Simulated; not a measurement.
# CdF2 (model cell, started as CdI2 type): following an unstable mode, part 2 of 2

Aim: this structure of CdF2 (model cell, started as CdI2 type) is to be tested for unstable modes, and one is followed downhill.

DFT LDA, scalar-relativistic, plane waves, PAW.

So far, highest frequency on the path or at a solved wavevector (cm⁻¹): step 2 (the dispersion) 424. Also lowest frequency on the path (cm⁻¹): step 2 -40.8.

The structure was built from a prototype and need not be the compound's stable phase.

### 4. The mode frozen in, largest atomic shift 0.45 Å

The atoms are moved along the unstable eigenvector, the largest shift by 0.45 Å, with the cell fixed.

File input.yaml:

```yaml
crystal:
  lattice:
    - [0.0, 0.0, 3.9035812096]
    - [5.1812840788, 2.9914157576, 0.0]
    - [1.0e-10, 5.9828315153, 0.0]
  atoms:
    - { symbol: Cd, position: [2.431e-06, 0.3333333333, 0.3333333333] }
    - { symbol: Cd, position: [-0.1152770088, 0.6666665137, 0.6666668196] }
    - { symbol: Cd, position: [0.1152787596, 1.529e-07, 0.9999998471] }
    - { symbol: F, position: [0.2467407493, -0.0192966202, 0.3719241238] }
    - { symbol: F, position: [0.2467426066, 0.3719241239, 0.6473712672] }
    - { symbol: F, position: [0.2467416779, 0.6473696965, 0.9807060089] }
    - { symbol: F, position: [0.7532573934, 0.2947425428, 1.0192945203] }
    - { symbol: F, position: [0.7532592507, 0.6859620662, 0.2947425428] }
    - { symbol: F, position: [0.753258322, 1.0192939911, 0.6859636368] }
kpoints:
  mp_grid: { grid: [6, 6, 6] }
hamiltonian:
  xc: lda
scf:
  occupations: { method: gaussian, width: 0.02 }
output:
  forces: true
  stress: true
  eigenvalues: true
```

Run with:

```console
$ dft run input.yaml --threads 4 --pin off --max-ram 7168MiB --backend cpu --events-out ev --progress --plain --runs-dir out
```

Numbers of over 12 decimals in the logs are rounded to 6 here.

The program printed:

```text
[...]
k-point 0: bands = [... 47 lower, 4.8102, 5.0059, 5.3334, 5.3334, 8.2385, 12.4811, 13.0875, 16.1862, ... 5 higher]
  k-point 1: bands = [... 47 lower, 4.9038, 5.0083, 5.3359, 5.3742, 8.6215, 12.3760, 12.8782, 15.3977, ... 5 higher]
  k-point 2: bands = [... 47 lower, 5.0619, 5.2411, 5.3100, 5.4528, 9.5408, 11.7593, 12.5835, 14.7546, ... 5 higher]
  k-point 43: bands = [... 47 lower, 4.8226, 5.2262, 5.2801, 5.2801, 12.1411, 12.1411, 12.6386, 13.8250, ... 5 higher]
[key lines of the parts left out:]
SCF converged after 7 iterations
Free energy (F): -29117.943823 eV
Fermi energy:    6.924979 eV
P = ⅓ Tr σ = -4.6139 GPa (-46.139 kbar)
```

Elapsed: 3.5 s, on 4 threads of Arm Neoverse V2, shared host; peak memory 0.56 GiB.

Numbers from this step:

* pressure: -4.614 GPa
* gap on the k-mesh: 2.627 eV
* energy from the undistorted cell: -8.597 meV/atom

The energy, extrapolated to zero smearing, is -8.60 meV/atom against the undistorted cell.

The run ends at a pressure of -4.61 GPa, with forces up to 0.24 eV/Å.

### 5. Energy along the mode, all amplitudes (two of the runs are shown above)

An imaginary frequency means negative curvature, so the energy should fall and then rise again as anharmonic terms take over.

This step gave:

```
depth at the lowest point sampled  : 8.597 meV/atom
largest atomic shift at that point : 0.45 Å
```

Energy from the parent against largest atomic shift:

```
largest atomic shift (Å)  energy from the parent (meV/atom)
                   0.000                                  0
                   0.040                             -0.134
                   0.080                             -0.529
                   0.140                              -1.56
                   0.220                              -3.51
                   0.320                              -6.22
                   0.450                              -8.60
                   0.600                              -7.67
```

Displacement at unit largest shift by atom:

| atom | x (Å) | y (Å) | z (Å) | size |
| --- | --- | --- | --- | --- |
| Cd1 | 0.00 | 0.00 | 0.00 | 0.00 |
| Cd2 | 0.00 | 0.00 | -1.00 | 1.00 |
| Cd3 | 0.00 | 0.00 | 1.00 | 1.00 |
| F4 | -0.22 | 0.39 | 0.00 | 0.44 |
| F5 | 0.44 | 0.00 | 0.00 | 0.44 |
| F6 | -0.22 | -0.39 | 0.00 | 0.44 |
| F7 | -0.44 | 0.00 | 0.00 | 0.44 |
| F8 | 0.22 | -0.39 | 0.00 | 0.44 |
| F9 | 0.22 | 0.39 | 0.00 | 0.44 |

The lowest of the steps tried is at 0.45 Å, 8.60 meV/atom below the parent; the bottom of the well need not coincide with a step.

### 6. Relaxing from the distorted cell

Starting from the lowest point found, all atoms and the cell are let go, so that strain and other modes of the same symmetry can join in.

Edit input.yaml of step 4 so:

```diff
@@ -20,3 +20,3 @@
 scf:
-  occupations: { method: gaussian, width: 0.02 }
+  occupations: { method: fixed }
 output:
@@ -25 +25,6 @@
   eigenvalues: true
+relax:
+  adjacent_minimum: "off"
+  f_tol: 0.002
+  max_steps: 120
+  cell: { stress_tol: 0.03 }
```

The program printed:

```text
[...]
Crystal: 9 atoms, lattice volume = 121.006 Å³
Basis set: ecut = 420 eV, 2341 PW (Γ)
Bands: 62, of which v1, the nominal top of the filled ones, is band 51 counted from 1 (50 counted from 0)
Symmetry: 6 space group operations
[...]
k-points: 44 of 216
[...]
SCF iter   1: F=—  HF=-29118.085113 eV  |F-HF|=—  |Δ(HF+E_count)|=         —  Δρ=2.33e-2  dr2=4.76e-1  ethr=1.77e-3  ⟨swp⟩=4.6  Hψ=8419  notcnv=0  defer=370
[...]
SCF iter   7: F=-29117.943823 eV  HF=-29117.943823 eV  |F-HF|=2.39e-9  |Δ(HF+E_count)|=   1.15e-7  Δρ=3.26e-6  dr2=1.43e-8  ethr=9.80e-11  ⟨swp⟩=10.4  Hψ=12480  notcnv=0
SCF 1 converged in 7 iterations: F = -29117.943823 eV  dr2 = 1.43e-8
[...]
relax step   1: F+E_penalty+E_count = -29117.94382328 eV  Δ(F+E_penalty+E_count) = +0.000e0 eV  max|allowed force component| = 1.802e-1 eV/Å  Δτ_max = 0.0000 Å  P = -4.614 GPa  Ω = 121.006 Å³  (7 SCF iters, dr2 threshold 1.00e-7 eV, accepted)
Crystal: 9 atoms, lattice volume = 110.765 Å³
Basis set: ecut = 420 eV, 2161 PW (Γ)
[...]
iter 1 solved again at ethr=4.30e-4 eV; its pass at ethr=3.10e-3 eV (dr2=4.38e-1 eV) is discarded
[...]
SCF iter   7: F=-29118.166391 eV  HF=-29118.166391 eV  |F-HF|=4.01e-8  |Δ(HF+E_count)|=   1.41e-6  Δρ=1.15e-5  dr2=1.28e-7  ethr=8.82e-10  ⟨swp⟩=9.7  Hψ=12594  notcnv=0
SCF 2 converged in 7 iterations: F = -29118.166391 eV  dr2 = 1.28e-7
[...]
relax step   2: F+E_penalty+E_count = -29118.16639105 eV  Δ(F+E_penalty+E_count) = -2.226e-1 eV  max|allowed force component| = 5.017e-1 eV/Å  Δτ_max = 0.0719 Å  P = +1.010 GPa  Ω = 110.765 Å³  energy of the carried Pulay correction = +5.730e-2 eV  (7 SCF iters, dr2 threshold 9.00e-7 eV, accepted)
Crystal: 9 atoms, lattice volume = 105.582 Å³
Basis set: ecut = 420 eV, 2101 PW (Γ)
[...]
SCF iter   7: F=-29118.407444 eV  HF=-29118.407444 eV  |F-HF|=4.24e-8  |Δ(HF+E_count)|=   2.56e-6  Δρ=1.87e-5  dr2=2.83e-7  ethr=8.82e-10  ⟨swp⟩=8.9  Hψ=14740  notcnv=0
SCF 3 converged in 7 iterations: F = -29118.407444 eV  dr2 = 2.83e-7
relax step   3: F+E_penalty+E_count = -29118.40744423 eV  Δ(F+E_penalty+E_count) = -2.411e-1 eV  max|allowed force component| = 7.943e-1 eV/Å  Δτ_max = 0.1950 Å  P = +3.301 GPa  Ω = 105.582 Å³  energy of the carried Pulay correction = +8.828e-2 eV  (7 SCF iters, dr2 threshold 9.00e-7 eV, accepted)
[... from here on, the SCF cycles and remarks between the steps are left out ...]
relax step   4: F+E_penalty+E_count = -29118.64997479 eV  Δ(F+E_penalty+E_count) = -2.425e-1 eV  max|allowed force component| = 5.015e-1 eV/Å  Δτ_max = 0.1944 Å  P = +2.990 GPa  Ω = 102.928 Å³  energy of the carried Pulay correction = +1.047e-1 eV  (7 SCF iters, dr2 threshold 9.00e-7 eV, accepted)
relax step   5: F+E_penalty+E_count = -29118.72406598 eV  Δ(F+E_penalty+E_count) = -7.409e-2 eV  max|allowed force component| = 6.635e-2 eV/Å  Δτ_max = 0.0769 Å  P = -0.803 GPa  Ω = 104.807 Å³  energy of the carried Pulay correction = +9.303e-2 eV  (6 SCF iters, dr2 threshold 9.00e-7 eV, accepted)
relax step   6: F+E_penalty+E_count = -29118.73283040 eV  Δ(F+E_penalty+E_count) = -8.764e-3 eV  max|allowed force component| = 4.095e-3 eV/Å  Δτ_max = 0.0158 Å  P = +0.044 GPa  Ω = 104.178 Å³  energy of the carried Pulay correction = +9.691e-2 eV  (5 SCF iters, dr2 threshold 9.00e-7 eV, accepted)
relax step   7: F+E_penalty+E_count = -29118.73261487 eV  Δ(F+E_penalty+E_count) = +2.155e-4 eV  max|allowed force component| = 7.057e-4 eV/Å  Δτ_max = 0.0011 Å  P = -0.007 GPa  Ω = 104.215 Å³  energy of the carried Pulay correction = +9.668e-2 eV  (5 SCF iters, dr2 threshold 7.42e-9 eV, accepted)
relax step   8: F+E_penalty+E_count = -29118.69233580 eV  Δ(F+E_penalty+E_count) = +4.028e-2 eV  max|allowed force component| = 1.504e-3 eV/Å  Δτ_max = 0.0000 Å  P = -0.800 GPa  Ω = 104.215 Å³  stress off target by 9.22e-1 GPa  SCF on the basis re-selected at this cell (its energy is not comparable with the rows above)  (7 SCF iters)
relax step   9: F+E_penalty+E_count = -29118.69811972 eV  Δ(F+E_penalty+E_count) = -5.784e-3 eV  max|allowed force component| = 1.237e-2 eV/Å  Δτ_max = 0.0014 Å  P = -0.017 GPa  Ω = 103.575 Å³  energy of the carried Pulay correction = +3.952e-3 eV  (5 SCF iters, dr2 threshold 9.00e-7 eV, accepted)
relax step  10: F+E_penalty+E_count = -29118.69842009 eV  Δ(F+E_penalty+E_count) = -3.004e-4 eV  max|allowed force component| = 1.329e-3 eV/Å  Δτ_max = 0.0042 Å  P = -0.012 GPa  Ω = 103.538 Å³  energy of the carried Pulay correction = +4.182e-3 eV  (5 SCF iters, dr2 threshold 9.56e-9 eV, accepted)
relax step  11: F+E_penalty+E_count = -29118.69428530 eV  Δ(F+E_penalty+E_count) = +4.135e-3 eV  max|allowed force component| = 1.385e-3 eV/Å  Δτ_max = 0.0000 Å  P = -0.062 GPa  Ω = 103.538 Å³  stress off target by 9.87e-2 GPa  SCF on the basis re-selected at this cell (its energy is not comparable with the rows above)  (5 SCF iters)
relax step  12: F+E_penalty+E_count = -29118.69468043 eV  Δ(F+E_penalty+E_count) = -3.951e-4 eV  max|allowed force component| = 3.435e-4 eV/Å  Δτ_max = 0.0002 Å  P = -0.001 GPa  Ω = 103.480 Å³  energy of the carried Pulay correction = +3.736e-4 eV  (4 SCF iters, dr2 threshold 2.44e-8 eV, accepted)
[...]
SCF iter   5: F=-29118.693852 eV  HF=-29118.693852 eV  |F-HF|=1.46e-11  |Δ(HF+E_count)|=  2.18e-11  Δρ=1.33e-7  dr2=1.46e-11  ethr=1.00e-12  ⟨swp⟩=8.8  Hψ=12847  notcnv=0
SCF 13 converged in 5 iterations: F = -29118.693852 eV  dr2 = 1.46e-11
relax step  13: F+E_penalty+E_count = -29118.69385207 eV  Δ(F+E_penalty+E_count) = +8.284e-4 eV  max|allowed force component| = 2.659e-4 eV/Å  Δτ_max = 0.0000 Å  P = -0.004 GPa  Ω = 103.480 Å³  stress off target by 7.63e-3 GPa  SCF on the basis re-selected at this cell (its energy is not comparable with the rows above)  (5 SCF iters)
[...]
SCF converged after 5 iterations
Free energy (F): -29118.693852 eV
[...]
Internal energy: -29118.693852 eV  (E = F + TS)
E sigma→0 (E₀):  -29118.693852 eV
Fermi energy:    7.906270 eV
[...]
--- Forces (eV/Å), atoms counted from 1 ---
  atom   1  Cd     0.00000000     0.00000000    -0.00000000
  atom   2  Cd     0.00000000    -0.00000000     0.00026589
  atom   3  Cd    -0.00000000     0.00000000    -0.00026589
  atom   4  F      0.00016564     0.00020785     0.00006941
  atom   5  F      0.00009718    -0.00024738     0.00006941
  atom   6  F     -0.00026283     0.00003953     0.00006941
  atom   7  F     -0.00009718     0.00024738    -0.00006941
  atom   8  F     -0.00016564    -0.00020785    -0.00006941
  atom   9  F      0.00026283    -0.00003953    -0.00006941
  max |Σ_I F_I| component: 2.28e-18 eV/Å
--- Stress (GPa, compression-positive) ---
       -0.001805      -0.000000       0.000000
        0.000000      -0.001805       0.000000
        0.000000      -0.000000      -0.007634
  P = ⅓ Tr σ = -0.0037 GPa (-0.037 kbar)
--- Band table (eV; the first three rows and the last of 44) ---
  k-point 0: bands = [... 47 lower, 7.2917, 7.5999, 7.7285, 7.7285, 10.6888, 15.4041, 15.7109, 18.6094, ... 7 higher]
  k-point 1: bands = [... 47 lower, 7.3664, 7.5713, 7.6965, 7.7536, 11.1388, 15.3120, 15.4606, 18.1194, ... 7 higher]
  k-point 2: bands = [... 47 lower, 7.3866, 7.4853, 7.5798, 7.8401, 12.1536, 14.5158, 15.3449, 17.5460, ... 7 higher]
  k-point 43: bands = [... 47 lower, 7.3745, 7.5094, 7.6472, 7.6472, 15.4896, 15.5829, 15.5829, 15.5867, ... 7 higher]
--- Relaxed structure (10 steps of the walk, 10 accepted, 3 SCFs on fresh bases) ---
  F+E_penalty+E_count = -29118.69385207 eV   max|allowed force component| = 2.659e-4 eV/Å   (the final SCF, on the basis selected at the relaxed cell)
  cell:  # Å, volume = 103.4795 Å³
    - [-3.68754563007323e-17, 0, 3.492673]
    - [5.065398, 2.924509, -4.894536692623342e-17]
    - [7.710364610918318e-11, 5.849018, 0]
  atoms:
    - { symbol: Cd, position: [-1.4200703836485127e-19, 0.333333, 0.333333] }
    - { symbol: Cd, position: [-0.256108, 0.666667, 0.666667] }
    - { symbol: Cd, position: [0.256108, -1.7469944673484466e-17, 1.0] }
    - { symbol: F, position: [0.249977, -0.047019, 0.414139] }
    - { symbol: F, position: [0.249977, 0.414139, 0.632880] }
    - { symbol: F, position: [0.249977, 0.632880, 0.952981] }
    - { symbol: F, position: [0.750023, 0.252528, 1.033787] }
    - { symbol: F, position: [0.750023, 0.713685, 0.252528] }
    - { symbol: F, position: [0.750023, 1.033787, 0.713685] }
```

Run time: 49 s. Hardware: 4 threads; peak memory 0.59 GiB; 3.1 min of CPU time.

The steps of the relaxation:

```
step  energy less that of the first step (eV)  largest force component (eV/Å)  pressure (GPa)  volume (Å³)
   1                                   0.0000                          0.1802           -4.61       121.01
   2                                  -0.2226                          0.5017            1.01       110.76
   3                                  -0.4636                          0.7943            3.30       105.58
   4                                  -0.7062                          0.5015            2.99       102.93
   5                                  -0.7802                          0.0664           -0.80       104.81
   6                                  -0.7890                          0.0041            0.04       104.18
   7                                  -0.7888                          0.0007           -0.01       104.22
  8*                                  -0.7485                          0.0015           -0.80       104.22
   9                                  -0.7543                          0.0124           -0.02       103.57
  10                                  -0.7546                          0.0013           -0.01       103.54
 11*                                  -0.7505                          0.0014           -0.06       103.54
  12                                  -0.7509                          0.0003            0.00       103.48
 13*                                  -0.7500                          0.0003            0.00       103.48
```

Relaxation steps marked * repeat the geometry before them on a plane-wave basis chosen anew for their cell, so energy and pressure can jump there.

Forces are held to the 6 operations that the run works with; a distortion that breaks them can't arise in this run.

```csv
cell as run,before,after,change
a (Å),3.904,3.493,-10.5 %
b (Å),5.983,5.849,-2.2 %
c (Å),5.983,5.849,-2.2 %
volume (Å³/atom),13.45,11.50,-14.5 %
```

The atoms that moved most (Å, as changes of fractional coordinates times the final cell):

```
atom      dx      dy      dz  length
 Cd2   0.000   0.000  -0.492   0.492
 Cd3   0.000   0.000   0.492   0.492
  F6  -0.073  -0.205   0.011   0.218
  F7  -0.214  -0.039  -0.011   0.218
  F4  -0.140   0.166   0.011   0.218
  F8   0.140  -0.166  -0.011   0.218
  F5   0.214   0.039   0.011   0.218
  F9   0.073   0.205  -0.011   0.218
```

Final coordinates:

```cif
data_structure
_symmetry_space_group_name_H-M 'P 1'
_symmetry_Int_Tables_number 1
_cell_length_a 3.4927
_cell_length_b 5.8490
_cell_length_c 5.8490
_cell_angle_alpha 60.000
_cell_angle_beta 90.000
_cell_angle_gamma 90.000
_cell_volume 103.48
loop_
_atom_site_label
_atom_site_type_symbol
_atom_site_fract_x
_atom_site_fract_y
_atom_site_fract_z
_atom_site_occupancy
Cd1 Cd 0.00000 0.33333 0.33333 1
Cd2 Cd 0.74389 0.66667 0.66667 1
Cd3 Cd 0.25611 0.00000 0.00000 1
F4 F 0.24998 0.95298 0.41414 1
F5 F 0.24998 0.41414 0.63288 1
F6 F 0.24998 0.63288 0.95298 1
F7 F 0.75002 0.25253 0.03379 1
F8 F 0.75002 0.71369 0.25253 1
F9 F 0.75002 0.03379 0.71369 1
```

Numbers from this step:

| Quantity | Value |
| --- | --- |
| pressure | -0.003748 GPa |
| gap on the k-mesh | 2.783 eV |
| volume per atom | 11.50 Å³ |

The distorted start has space group P-3; the relaxation ends in P-3.

### 7. The phases reached

The phases reached along the modes that were followed are set side by side.

Energies are those of the first relaxation, on the mesh of the frozen mode; space group, volume and gap are those of the last relaxation. Phases, by row:

| mode frozen in | space group | energy from parent (meV/atom) | volume (Å³/atom) | gap on mesh (eV) | lowest zone-centre optical mode (cm⁻¹) | largest shift (Å) |
| --- | --- | --- | --- | --- | --- | --- |
| parent | P-3m1 | 0 | 13.45 | 2.795 | – | – |
| q = (0.333, 0.333, 0), 41i cm⁻¹ | P-3 | -91.93 | 11.5 | 2.783 | – | 0.895 |

### 8. What came out

| Quantity | Value |
| --- | --- |
| unstable mode of the parent | q = (0.333, 0.333, 0), 41i cm⁻¹ |
| depth at the lowest point sampled | 8.60 meV/atom |
| largest atomic shift at that point | 0.45 Å |
| space group reached (within 0.01 Å) | P-3 |
| energy gained over the parent (first relaxation, on the mesh of the frozen mode) | 91.9 meV/atom |
| volume per atom, phase reached | 11.5 Å³ |
| gap on the k-mesh, phase reached | 2.78 eV |

What this shows: Along this mode the structure falls into P-3, 91.9 meV/atom below the parent. At the parent's cell the well is 8.597 meV/atom deep on the steps tried, with its lowest point at a shift of 0.45 Å. Relaxing atoms and cell changes the gain by +83.34 meV/atom against the lowest step (energies at zero smearing). Most of the total comes from this relaxation. The modes of the phase reached were not computed on this path. Each path keeps the symmetry of its pattern, so a lower phase may lie along a pattern not tried. The program warns that the interpolation holds no quadrupole term, so branches close to Γ can be off in this crystal. The volume moved by more than a tenth on the k mesh of the start, so the energy gain is rough. The starting cell was built on a prototype and not taken from a measurement, so the phase need not exist.

[Logs are printed without paths, hosts, clocks, repeated set-up lines and the standing remarks that a program may print on its own settings, such as how far it seeks lower states.]

[Hosts, paths, dates, database ids (printed as entryN), source tags and the programs' standing remarks are cut or masked in the printed files.]
